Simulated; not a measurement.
# Cl-terminated Sn(111) slab, 1 bilayer: from the cell to its phonons, part 2 of 2

The cell of Cl-terminated Sn(111) slab, 1 bilayer is at rest. What are its phonons? After the zone centre comes a 3×3×1 q mesh on a 12×12×1 k mesh.

DFT PBEsol, scalar-relativistic, plane waves, PAW; PAW set soft_1.

So far. Step 2 (Zone-centre response): Before it was imposed, the acoustic sum rule was missed by 3.7e-5 eV/Å². Small misses are needed for a sound result but don't prove that mesh and cutoff are converged. The lowest optical mode is real, 30.6 cm⁻¹.

## Step 3: Response at finite wavevector

Stability and thermal properties need the whole zone. Linear response on a 3×3×1 q mesh gives force constants as far as a supercell of that size would.

The input, input.yaml:

```yaml
crystal:
  lattice:
    - [4.8312832055, 0.0, 0.0]
    - [-2.4156416027, 4.1840139888, 0.0]
    - [0.0, 0.0, 35.153521618]
  atoms:
    - { symbol: Cl, position: [0.0, 0.0, 0.189172398] }
    - { symbol: Cl, position: [0.3333333333, 0.6666666667, 0.3421186119] }
    - { symbol: Sn, position: [0.0, 0.0, 0.2560806186] }
    - { symbol: Sn, position: [0.3333333333, 0.6666666667, 0.2752103912] }
  periodic: [true, true, false]
kpoints:
  mp_grid: { grid: [12, 12, 1] }
hamiltonian:
  xc: pbesol
  pseudopotentials: { kind: paw, paw: { folder: soft_1 }, xc_functional: pbe }
scf:
  occupations: { method: methfessel_paxton, width: 0.2 }
output:
  eigenvalues: true
phonons:
  method: dfpt
  qmesh: [3, 3, 1]
  temperatures: { t_max: 1000, t_step: 50 }
  qpath:
    path:
      - [0.0, 0.0, 0.0]
      - [0.5, 0.0, 0.0]
      - [0.33333333, 0.33333333, 0.0]
      - [0.0, 0.0, 0.0]
    npoints: 10
  dielectric: false
```

Launch:

```
dft run input.yaml --threads 4 --pin off --max-ram 16384MiB --backend cpu --events-out ev --progress --plain --runs-dir out
```

Numbers of over 12 decimals in the logs are rounded to 6 here.

The program printed:

```text
[...]
Crystal: 4 atoms, lattice volume = 710.599 Å³
Basis set: ecut = 420 eV, 13713 PW (Γ), exchange–correlation on 72×72×480 points (8 copies of the dense FFT grid, shifted against one another)
Bands: 26, of which v1, the nominal top of the filled ones, is band 21 counted from 1 (20 counted from 0)
Symmetry: 12 space group operations
k-points: 19 of 144 (irreducible under 6 space group operations, time reversal used)
[...]
SCF iter   1: F=—  HF=-14023.983041 eV  |F-HF|=—  |Δ(HF+E_count)|=         —  Δρ=1.18e-2  dr2=2.05e0  ethr=3.10e-3  ⟨swp⟩=11.1  Hψ=3417  notcnv=0
[...]
SCF iter  11: F=-14023.416164 eV  HF=-14023.416164 eV  |F-HF|=1.71e-10  |Δ(HF+E_count)|=  6.91e-11  S|Δr|=    0.00e0  Δρ=1.11e-8  dr2=8.47e-13  ethr=1.00e-12  ⟨swp⟩=25.0  Hψ=4148  notcnv=0
SCF 1 converged in 11 iterations: F = -14023.416164 eV  dr2 = 8.47e-13
[...]
NSCF: frozen V_eff on 19 k-points
WARN: eigensolver did not converge in 4 slots of this pass, the one above among them; of largest residual over every band (k=2): 1 band(s) unlocked (lowest unlocked band 25, counted from 0; max residual 1.76e-3 eV among the unlocked bands, 1.76e-3 eV over every band); of lowest unlocked band (k=0): band 25
[...]
DFPT response loops at q = (0, 0, 0) (fractional): preconditioner auto → none (partly filled bands, converged f_vac=0.773); β = 0.50; Broyden in place of MSR1
[...]
SCF converged after 11 iterations
[...]
Free energy (F): -14023.416164 eV
[...]
Internal energy: -14023.416702 eV  (E = F + TS)
E sigma→0 (E₀):  -14023.416298 eV
Entropy (-TS):   0.000539 eV (0.135 meV/atom)
Fermi energy:    -6.323339 eV
[...]
--- Band table (eV; the first three rows and the last of 19) ---
  k-point 0: bands = [... 17 lower, -8.5237, -8.5237, -6.7843, -6.3507, -6.3507, -4.4376, -3.1033, -3.1033, ... 1 higher]
  k-point 1: bands = [... 17 lower, -8.5358, -8.5261, -7.3326, -6.4355, -5.7326, -4.3878, -3.1315, -2.9048, ... 1 higher]
  k-point 2: bands = [... 17 lower, -8.5680, -8.5340, -7.8362, -6.6298, -5.1376, -4.2488, -2.9752, -2.3806, ... 1 higher]
  k-point 18: bands = [... 17 lower, -8.7418, -8.4892, -8.4892, -7.7271, -2.8911, -2.8911, -1.9846, -1.9846, ... 1 higher]
--- Phonons (Γ-DFPT): 8 representative perturbations + reference (Σ response iterations 41) ---
  ASR residual: 2.011e-5 → 0.000e0 eV/Å²; symmetrization residual: 1.469e-5 eV/Å²
[...]
ASR residual per site (eV/Å²): 2.01e-5 1.85e-5 1.42e-5 1.88e-5
[...]
--- Phonons (arbitrary-q DFPT): 3 irreducible q on the 3×3×1 mesh ---
  q = [0.0000, 0.0000, 0.0000] (star 1, of the zone-centre solve; hermiticity 2.00e-6, symmetrization 4.78e-11, taken by the last average 3.39e-7): -0.00 -0.00 -0.00 30.56 30.56 54.61 54.61 100.61 180.76 180.76 357.35 370.05
  q = [0.0000, 0.3333, 0.0000] (star 6, 12 solved perturbations on 78 of 144 k-point pairs; hermiticity 2.45e-6, symmetrization 3.47e-9, taken by the last average 3.95e-7): 8.07 19.96 22.66 34.35 56.46 66.20 88.12 105.21 170.90 183.40 345.12 350.40
  q = [0.3333, 0.3333, 0.0000] (star 2, 8 solved perturbations in 436 linear systems a pass and spin channel, the states on 78 of 144 k-point pairs; hermiticity 2.73e-6, symmetrization 9.73e-8, taken by the last average 4.70e-7): 11.85 11.85 27.84 47.08 60.85 76.16 76.16 133.34 133.34 185.04 343.67 343.67
  sum rule: each row above includes the acoustic sum rule's correction from the zone centre's row sums; it moved no ω² by more than (0.39 cm⁻¹)²
  mesh force constants: q→R imaginary residual 1.86e-16; ASR residual 2.011e-5 → 0.000e0 eV/Å²; symmetrization residual 8.882e-15 eV/Å²
  interpolated dispersion: 31 rows × 12 modes
  density of states and harmonic sums: on the 15×15×1 q-mesh, interpolated from the force constants of a 3×3×1 supercell (no non-analytic term)
  largest difference from the sums on the solved wave vectors: F 1.16e-1 eV, S 1.44e-4 and C_V 2.76e-5 eV/K
  zero-point energy: 0.089560 eV/cell   skipped modes (ω ≤ 0): 3   left out of the sums: 1.11e-3 of the cell's modes: C_V's classical limit lies that fraction below 3 k_B per atom; for a crystal, a wire or a layer, F and S can be off by more, and a phonons.interpolated_qmesh denser along its periods is the remedy for the sampling
```

The job ended after 7.1 min (4 threads of Intel Xeon 6975P-C (Granite Rapids), shared host; peak memory 4 GiB).

This step gave:

```yaml
sum_rule_residual_before_enforcement: 2.01e-5 eV/Å²
lowest_frequency_on_the_path: 0 cm⁻¹
highest_frequency_on_the_path_or_at_a_solved_wavevector: 370.1 cm⁻¹
mean_frequency: 120.5 cm⁻¹
lowest_mode_on_the_q_mesh_acoustic_modes_at_gamma_apart: 8.07 cm⁻¹
zero_point_energy_per_atom: 22.39 meV
heat_capacity_at_300_k: 23.72 J/(mol atoms K)
vibrational_entropy_at_300_k: 52.72 J/(mol atoms K)
edges_of_the_widest_gap_between_branches_on_path_and_mesh: 185, 342.3 cm⁻¹
```

Frequencies (cm⁻¹) solved at each irreducible wavevector; negative means imaginary. Frequencies by wavevector, by row:

```
q in reciprocal lattice units  star  mode 1  mode 2  mode 3  mode 4  mode 10  mode 11  mode 12
                        0 0 0     1       0       0       0    30.6    180.8    357.4    370.1
                   0 0.3333 0     6     8.1      20    22.7    34.4    183.4    345.1    350.4
              0.3333 0.3333 0     2    11.8    11.8    27.8    47.1      185    343.7    343.7
```

Interpolated from a 3×3×1 q mesh. Phonon branches along the path, in cm⁻¹:

```
  point  branch 1  branch 2  branch 3  branch 4  branch 9  branch 10  branch 11  branch 12
      Γ         0         0         0        31       181        181        357        370
halfway         7        20        23        37       177        183        349        356
      M         9        15        21        26       152        184        342        345
halfway        10        16        25        37       147        184        343        344
      K        12        12        28        47       133        185        344        344
halfway         8        22        23        42       174        184        347        354
      Γ         0         0         0        31       181        181        357        370
```

Tetrahedra on a 15×15×1 mesh, mean over bins of 5 cm-1. Interpolated from a 3×3×1 q mesh. Phonon density of states against wavenumber; read off at these points:

wavenumber (cm⁻¹), phonon density of states (1/cm⁻¹/cell) and a bar:
```
        2      0.019 ###
        8      0.163 #######################
       12      0.050 #######
       22      0.194 ############################
       32      0.047 #######
       42      0.056 ########
       52      0.021 ###
       58      0.206 ##############################
       62      0.058 ########
       72      0.080 ############
       82      0.082 ############
       92      0.021 ###
      102      0.015 ##
      112      0.015 ##
      122      0.022 ###
      132      0.013 ##
      142      0.009 #
      152      0.027 ####
      162      0.021 ###
      172      0.024 ###
      182      0.209 ##############################
      192      0.000 
      202      0.000 
      212      0.000 
      222      0.000 
      232      0.000 
      242      0.000 
      252      0.000 
      262      0.000 
      272      0.000 
      282      0.000 
      292      0.000 
      302      0.000 
      312      0.000 
      322      0.000 
      332      0.000 
      342      0.149 #####################
      352      0.059 #########
      362      0.017 ##
      372      0.000
```

The partial phonon density of states has structure finer than the step of the table below, so its rows give means over 20 cm⁻¹, whole bins alone (the curve runs from -10 to 391 cm⁻¹). Peaks (cm⁻¹: height): Cl 20.3: 0.120, 58.1: 0.143, 345.7: 0.124; Sn 7.7: 0.0667, 37.9: 0.0486, 83.4: 0.0428, 184.3: 0.137, 345.7: 0.0333.

Phonopy on the run's constants, 13x13x1 mesh, Gaussian sigma 2.9 cm-1. Interpolated from a 3×3×1 q mesh. Table of partial phonon density of states by wavenumber; means over each step; values in 1/cm⁻¹/cell:

| wavenumber (cm⁻¹) | Cl | Sn |
| --- | --- | --- |
| 0 | 0.0156 | 0.0216 |
| 20 | 0.0773 | 0.0396 |
| 40 | 0.0186 | 0.0310 |
| 60 | 0.0748 | 0.0114 |
| 80 | 0.0271 | 0.0305 |
| 100 | 0.00505 | 0.0225 |
| 120 | 7.8e-4 | 0.0190 |
| 140 | 4.0e-4 | 0.0127 |
| 160 | 5.3e-4 | 0.0212 |
| 180 | 0.00105 | 0.0681 |
| 200 | 1.9e-5 | 0.00132 |
| 220 | 0 | 0 |
| 240 | 0 | 0 |
| 260 | 0 | 0 |
| 280 | 0 | 0 |
| 300 | 0 | 0 |
| 320 | 0 | 0 |
| 340 | 0.0524 | 0.0140 |
| 360 | 0.0255 | 0.00720 |
| 380 | 7.0e-4 | 2.1e-4 |

Harmonic thermodynamic functions per atom, from the density of states. Interpolated from a 3×3×1 q mesh. Thermodynamic functions, by row:

```
T (K)  F_vib (meV/atom)  S (J/mol-atom/K)  C_V (J/mol-atom/K)
    0             22.39                 0                   0
  100              5.64             28.87               18.88
  200            -32.41             43.32               22.52
  300            -82.46             52.72               23.72
  400            -140.8             59.62               24.21
  500            -205.5             65.05               24.46
  600            -275.4             69.52               24.59
  700            -349.4             73.32               24.68
  800            -427.2             76.62               24.73
  900            -508.1             79.53               24.77
 1000            -591.9             82.15                24.8
```

Symmetry leaves 3 wavevectors to solve. The lowest mode among them, the acoustic zeros apart, lies at q = (0, 0.333, 0) and is real, 8.1 cm⁻¹.

## Step 4: Summary of results

```yaml
space_group_within_0p01_a: P-3m1
area_per_atom: 5.05 Å²
electronic_character: no gap on this mesh
highest_optical_mode_at_the_zone_centre_no_lo_to_term: 370 cm⁻¹
lowest_optical_zone_centre_mode: 30.6 cm⁻¹
lowest_mode_on_the_q_mesh_acoustic_modes_at_gamma_apart: 8.1 cm⁻¹
highest_frequency_on_the_path_or_at_a_solved_wavevector: 370 cm⁻¹
zero_point_energy_per_atom: 22.4 meV
heat_capacity_at_300_k: 23.7 J/(mol atoms K)
vibrational_entropy_at_300_k: 52.7 J/(mol atoms K)
imaginary_modes_on_the_3x3x1_q_mesh: none
```

The structure is a minimum as far as tested: no mode is imaginary at the 3 irreducible wavevectors of the 3×3×1 mesh, and the softest away from the acoustic zeros lies at 8 cm⁻¹. The optical modes at Γ span 31 to 370 cm⁻¹. The highest mode in this list at Γ, 370.1 cm⁻¹, is mostly motion of Cl (77 % of the kinetic energy). On the path and the mesh, the widest gap between branches runs from 185 to 342 cm⁻¹. With no gap, or one that is small against the smearing, the frequencies hang on the k mesh and the smearing, most of all near Kohn anomalies. In a sheet or slab the interpolated bending branch near Γ is rough, since the rotational sum rule isn't imposed. A semilocal functional can close a gap that the real compound would have, so the metallic treatment may be an artefact of the level. Spin-orbit coupling is left out, which can matter for the heavy elements here. The PAW files were made for PBE and serve the other functionals too. A phonon run warned that its eigensolver left some bands unconverged in a pass. The starting cell was built on a prototype and not taken from a measurement. These are harmonic frequencies at zero temperature: anharmonic shifts, linewidths and thermal expansion are left out.

[Logs are printed without paths, hosts, clocks, repeated set-up lines and the standing remarks that a program may print on its own settings, such as how far it seeks lower states.]

[Hosts, paths, dates, database ids (printed as entryN), source tags and the programs' standing remarks are cut or masked in the printed files.]
